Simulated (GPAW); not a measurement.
## YTe (Fm-3m): the Y L₃ absorption edge

Aim: the dependence of the Y L₃ near-edge features of YTe (Fm-3m) on volume.

Calculated with GPAW 26.7.0; X-ray absorption from dipole matrix elements to empty bands, plane-wave PAW LDA.

The database entry behind the starting cell differs from later determinations by our own check (0.1 to 0.3 % short, probably kX units), so it need not match the best structure at ambient conditions.

## 1. Set-up

It takes space group Fm-3m (No. 225, cubic). Conventional cell: a = 6.080 Å, b = 6.080 Å, c = 6.080 Å, α = 90.00°, β = 90.00°, γ = 90.00°. Nearest to Te lie 6 Y at 3.04 Å. Nearest to Y lie 6 Te at 3.04 Å. Farther neighbours and most contacts between anions are not listed.

## 2. The field without a hole

The ground state comes first: it tells whether the system has a gap, which decides how the excited electron is treated.

Contents of scf.py:

```python
import numpy as np
from ase import Atoms
from ase.parallel import parprint, paropen
from gpaw import GPAW, PW, FermiDirac, Mixer, MixerDif, setup_paths
from gpaw.test import gen
setup_paths.insert(0, '.')
gen('Y', name='nch2p', xcname='LDA', corehole=(2, 1, 0), write_xml=True)
from gpaw.mpi import world
world.barrier()

atoms = Atoms('TeY',
    cell=[[0, 3.04, 3.04],
     [3.04, 0, 3.04],
     [3.04, 3.04, 0]],
    scaled_positions=[[0, 0, 0],
     [0.5, 0.5, 0.5]],
    pbc=True)
atoms.calc = calc = GPAW(legacy_gpaw=True, mode=PW(430), xc='LDA', setups={1: 'nch2p'},
    kpts={'size': (7, 7, 7), 'gamma': True}, occupations=FermiDirac(0.05),
    charge=0, mixer=Mixer(0.1, 5, 50), maxiter=150,
    convergence={'density': 0.0001}, txt='scf.txt')
energy = atoms.get_potential_energy() + calc.get_reference_energy()
ef = calc.get_fermi_level()
out = dict(energy=energy, fermi=ef, forces=atoms.get_forces().tolist())
parprint(f'all-electron energy {energy:.4f} eV, Fermi level {ef:.4f} eV')
ev = np.array([[calc.get_eigenvalues(k, s) for k in range(len(calc.get_ibz_k_points()))] for s in range(calc.get_number_of_spins())])
out['homo'], out['lumo'], out['counts'] = ev[ev < ef].max(), ev[ev > ef].min(), sorted(set((ev < ef).sum((0, 2)).tolist()))
out['filled'] = (ev[:, 0] < ef).sum(1).tolist()
import json
with paropen('out.json', 'w') as f:
    json.dump(out, f)
```

Command:

```
> OMP_NUM_THREADS=1 mpirun -n 2 gpaw python scf.py
```

Numbers of over 12 decimals in the logs are rounded to 6 here.

The program printed:

```text
Input parameters:
  convergence: {density: 0.0001}
  kpts: {gamma: True,
         size: (7, 7, 7)}
  maxiter: 150
  mixer: {backend: pulay,
          beta: 0.1,
          method: separate,
          nmaxold: 5,
          weight: 50}
  mode: {ecut: 430.0,
         name: pw}
  occupations: {fixmagmom: False,
                name: fermi-dirac,
                width: 0.05}
  setups: {1: nch2p}

Initialize ...

[... PAW data sets ...]

Reference energy: -276625.382566  # eV

Spin-paired calculation

[... convergence settings ...]
Symmetries present (total): 48
  [... symmetry matrices ...]

343 k-points: 7 x 7 x 7 Monkhorst-Pack grid
20 k-points in the irreducible part of the Brillouin zone
       k-points in crystal coordinates                weights
   0:     0.00000000    0.00000000    0.00000000          1/343
   1:     0.14285714    0.14285714    0.00000000          6/343
   2:     0.14285714    0.14285714    0.14285714          8/343
   3:     0.28571429    0.14285714    0.14285714         12/343
   4:     0.28571429    0.28571429    0.00000000          6/343
   5:     0.28571429    0.28571429    0.14285714         24/343
   6:     0.28571429    0.28571429    0.28571429          8/343
   7:     0.42857143   -0.28571429   -0.28571429         12/343
   8:     0.42857143    0.28571429   -0.42857143         48/343
   9:     0.42857143    0.28571429   -0.28571429         24/343
          ...
  19:     0.42857143    0.42857143    0.42857143          8/343

Wave functions: Plane wave expansion
  Cutoff energy: 430.000 eV
  Number of coefficients (min, max): 1130, 1154
  Pulay-stress correction: 0.000000 eV/Ang^3 (de/decut=0.000000)
  Using FFTW library
  Wavefunction extrapolation:
    Improved wavefunction reuse through dual PAW basis

Occupation numbers: Fermi-Dirac:
  width: 0.0500  # eV

Eigensolver
   Davidson(niter=2)

Densities:
  Coarse grid: 21*21*21 grid
  Fine grid: 42*42*42 grid
  Total Charge: 0.000000

Density mixing:
  Method: separate
  Backend: pulay
  Linear mixing parameter: 0.1
  old densities: 5
  Width of damping distribution: 1.1
  Damping of long wavelength oscillations: 50

[... Hamiltonian set-up ...]
Number of atoms: 2
Number of atomic orbitals: 17
Number of bands in calculation: 15
Number of valence electrons: 17
Bands to converge: occupied

... initialized

Initializing position-dependent things.

Density initialized from atomic densities
Creating initial wave functions:
  15 bands from LCAO basis set

                Y

       Te

Atomic positions and initial magnetic moments

Positions:
   0 Te     0.000000    0.000000    0.000000    ( 0.0000,  0.0000,  0.0000)
   1 Y      3.040000    3.040000    3.040000    ( 0.0000,  0.0000,  0.0000)

Unit cell:
           periodic     x           y           z      points  spacing
  1. axis:    yes    0.000000    3.040000    3.040000    21     0.1672
  2. axis:    yes    3.040000    0.000000    3.040000    21     0.1672
  3. axis:    yes    3.040000    3.040000    0.000000    21     0.1672

  Lengths:   4.299209   4.299209   4.299209
  Angles:   60.000000  60.000000  60.000000

Effective grid spacing dv^(1/3) = 0.1824

iter:   1   -11.961008
iter:   2   -11.962977   -1.59  -1.42
iter:   3   -11.948584   -1.89  -1.46
iter:   4   -11.944276   -3.56  -1.92
iter:   5   -11.942031c  -2.64  -1.91
iter:   6   -11.939219c  -3.57  -2.14
iter:   7   -11.939121c  -5.24  -3.11
iter:   8   -11.938976c  -4.39  -3.11
iter:   9   -11.938991c  -5.19  -3.72
iter:  10   -11.938977c  -6.45  -3.52
iter:  11   -11.938973c  -6.12  -3.89
iter:  12   -11.938973c  -7.05  -4.43c
iter:  13   -11.938973c  -7.36  -4.59c
iter:  14   -11.938973c  -8.97c -4.70c

Converged after 14 iterations.

Dipole moment: (0.000000, 0.000000, 0.000000) |e|*Ang

Energy contributions relative to reference atoms: (reference = -276625.382566)

Kinetic:        +14.146815
Potential:      -12.756522
External:        +0.000000
XC:             -13.303496
Entropy (-ST):   -0.009676
Local:           -0.020932
SIC:             +0.000000
--------------------------
Free energy:    -11.943810
Extrapolated:   -11.938973

Showing only first 2 kpts
 Kpt  Band  Eigenvalues  Occupancy
  0     6      6.42657    2.00000
  0     7      6.42657    2.00000
  0     8      8.33746    1.99636
  0     9      8.33746    1.99636

  1     6      5.93733    2.00000
  1     7      5.93733    2.00000
  1     8      7.90742    2.00000
  1     9      9.10877    0.00022

Fermi level: 8.65281

No gap
No difference between direct/indirect transitions

Forces in eV/Ang:
  0 Te    0.00000   -0.00000   -0.00000
  1 Y     0.00000   -0.00000   -0.00000
Scalar-relativistic atomic LDA calculation for Y (Yttrium, Z=39)
Core hole in 2p state (2p occupation: 6.0)
750 radial gridpoints.
|------------------------------------------------|
|------------------------------------------------|
[... the atom generator's iteration count ...]

Energy contributions:
-------------------------
Kinetic:    +3468.645094
XC:          -105.479064
Potential:  -6743.658531
-------------------------
Total:      -3380.492502

state      eigenvalue         ekin         rmax
-----------------------------------------------
1s^2.0 :  -618.543443   785.386613        0.025
2s^2.0 :   -84.799187   156.853497        0.141
2p^6.0 :   -75.594584   151.889632        0.113
3s^2.0 :   -13.512336    39.809453        0.422
3p^6.0 :   -10.520490    36.681922        0.416
3d^10.0:    -5.564517    31.548104        0.361
4s^2.0 :    -1.763072     8.054635        1.128
4p^6.0 :    -1.027192     6.241997        1.244
4d^1.0 :    -0.097195     2.169838        1.804
5s^2.0 :    -0.155371     0.952255        3.320
5p^0.0 :    -0.054980     0.500247        4.410
-----------------------------------------------
(units: Bohr and Hartree)

Generating PAW setup
Kinetic energy of the core from tauc = 3468.026130082391
Cutoffs:
rc(s)=2.510
rc(p)=2.490
rc(d)=2.430
rc(vbar)=2.450
rc(comp)=2.410
rc(nct)=2.510

Kinetic energy of the core states: 3411.009492
Charge: 0.0
Core electrons: 28.0
Valence electrons: 11.0
Pseudo-core charge: 0.003786
Shape function alpha=1.722
Pseudo-electron charge 7.472037
state    eigenvalue         norm
--------------------------------
4s(2) :    -1.763072     0.685202
5s(2) :    -0.155371     0.971849
4p(6) :    -1.027192     0.548140
5p(0) :    -0.054980     0.976393
4d(1) :    -0.097195     0.865310
*d    :     0.902805
--------------------------------

Diagonalizing with gridspacing h=0.050

state   all-electron     PAW
-------------------------------
4s:      -1.763072    -1.763529
4p:      -1.027192    -1.027856
4d:      -0.097195    -0.097523
*f:                    0.059866
-------------------------------
all-electron energy -276637.3215 eV, Fermi level 8.6528 eV
```

It took 6.1 s on 2 MPI ranks of Arm Neoverse V2, shared host; peak memory 0.17 GiB; 12 s of CPU time.

The mesh shows no gap, so the system is treated as a metal and the core electron is put at the Fermi level (neutral cell).

## 3. Reference energy of the supercell

The photon energy needs a difference of total energies, so the cell and mesh of the coming hole run are first run without a hole.

Changes to scf.py since step 2:

```diff
@@ -10,11 +10,17 @@
 
-atoms = Atoms('TeY',
-    cell=[[0, 3.04, 3.04],
-     [3.04, 0, 3.04],
-     [3.04, 3.04, 0]],
+atoms = Atoms('Te4Y4',
+    cell=[[0, -6.08, 0],
+     [-6.08, 0, 0],
+     [0, 0, -6.08]],
     scaled_positions=[[0, 0, 0],
-     [0.5, 0.5, 0.5]],
+     [0.5, 0, 0.5],
+     [0, 0.5, 0.5],
+     [0.5, 0.5, 0],
+     [0.5, 0.5, 0.5],
+     [0, 0.5, 0],
+     [0.5, 0, 0],
+     [0, 0, 0.5]],
     pbc=True)
-atoms.calc = calc = GPAW(legacy_gpaw=True, mode=PW(430), xc='LDA', setups={1: 'nch2p'},
-    kpts={'size': (7, 7, 7), 'gamma': True}, occupations=FermiDirac(0.05),
+atoms.calc = calc = GPAW(legacy_gpaw=True, mode=PW(430), xc='LDA', setups={4: 'nch2p'},
+    kpts={'size': (3, 3, 3), 'gamma': True}, occupations=FermiDirac(0.1),
     charge=0, mixer=Mixer(0.1, 5, 50), maxiter=150,
```

The program printed:

```text
Input parameters:
  convergence: {density: 0.0001}
  kpts: {gamma: True,
         size: (3, 3, 3)}
  maxiter: 150
  mixer: {backend: pulay,
          beta: 0.1,
          method: separate,
          nmaxold: 5,
          weight: 50}
  mode: {ecut: 430.0,
         name: pw}
  occupations: {fixmagmom: False,
                name: fermi-dirac,
                width: 0.1}
  setups: {4: nch2p}

Initialize ...

[...]
5s(2) :    -0.155371     0.971849
4p(6) :    -1.027192     0.548140
5p(0) :    -0.054980     0.976393
4d(1) :    -0.097195     0.865310
*d    :     0.902805
--------------------------------

Diagonalizing with gridspacing h=0.050

state   all-electron     PAW
-------------------------------
4s:      -1.763072    -1.763529
4p:      -1.027192    -1.027856
4d:      -0.097195    -0.097523
*f:                    0.059866
-------------------------------
all-electron energy -1106548.8496 eV, Fermi level 8.6694 eV
[key lines of the parts left out:]
Converged after 18 iterations.
Dipole moment: (-0.000000, -0.000000, -0.000000) |e|*Ang
Free energy:    -47.407729
Fermi level: 8.66937
```

Elapsed: 13 s, on 2 MPI ranks; peak memory 0.24 GiB.

Reference energy: -1106548.850 eV with the cores included.

(Part 1 of 3 ends here.)

[Banner, clock and machine lines of the logs are left out without a mark of their own.]

[Logs are printed without paths, hosts, clocks, repeated set-up lines and the standing remarks that a program may print on its own settings, such as how far it seeks lower states.]

[Hosts, paths, dates, database ids (printed as entryN), source tags and the programs' standing remarks are cut or masked in the printed files.]

[Lists of maxima count a maximum above −3 eV only where it reaches 4 % of the highest in the window and stands out from its surroundings by 2 % of it (1.5 % where it reaches 55 %); shoulders and weaker maxima are passed over, and of the rest the first, up to two pre-edge ones and the few strongest are named.]
